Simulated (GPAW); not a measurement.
Entries from a set of simulations; values are calculated unless marked as measured.

Work function of 1T-IrSeTe monolayer at several levels. The cell holds 3 atoms: 1 Te, 1 Ir and 1 Se. Cell: a = 3.812 Å, b = 3.812 Å, c = 20.707 Å, α = 90.0°, β = 90.0°, γ = 120.0°. Vacuum lies along c. The calculation used GPAW, PAW setups; slab in vacuum (and 2 further levels or steps) in GPAW 26.7.0, with mode pw, cutoff 400 eV, PBE, k mesh (9, 9), fermi-dirac smearing, smearing width 0.05 eV, nbands 160, dipole on, probe 6.8 Å, vac 9 Å in one of its runs. The work function, upper and lower face is 5.002 and 4.843 eV and the dipole along the normal is -0.0112 e Å. It took 10 runs, 15 min in all on 1 thread of Arm Neoverse V1, shared host (the runs of this entry). With plane waves and PBE the work function is 5.00 eV on the upper face and 4.84 eV on the lower. The two faces differ by 0.16 eV, the step that the slab's dipole makes (e p/(ε0 A) gives 0.16 eV), so the dipole layer is needed. The relaxation of atoms and cell ran in a fully periodic cell without the dipole layer, so the atoms of this polar layer felt a small spurious field. The cell holds an odd number of electrons, so without spin polarisation it must come out metallic and without a moment, whatever its true state. The layer's cell and atoms come from the relaxation; spin-orbit coupling and temperature are left out.

```xyz
3
Lattice="3.8120 0.0000 0.0000 -1.9060 3.3013 0.0000 0.0000 0.0000 20.7074" Properties=species:S:1:pos:R:3
Te    1.9060    1.1004    9.0000
Ir    0.0000    0.0000   10.5279
Se    0.0000    2.2009   11.7074
```

[Logs are printed without paths, hosts, clocks, repeated set-up lines and the standing remarks that a program may print on its own settings, such as how far it seeks lower states.]

[Hosts, paths, dates, database ids (printed as entryN), source tags and the programs' standing remarks are cut or masked in the printed files.]
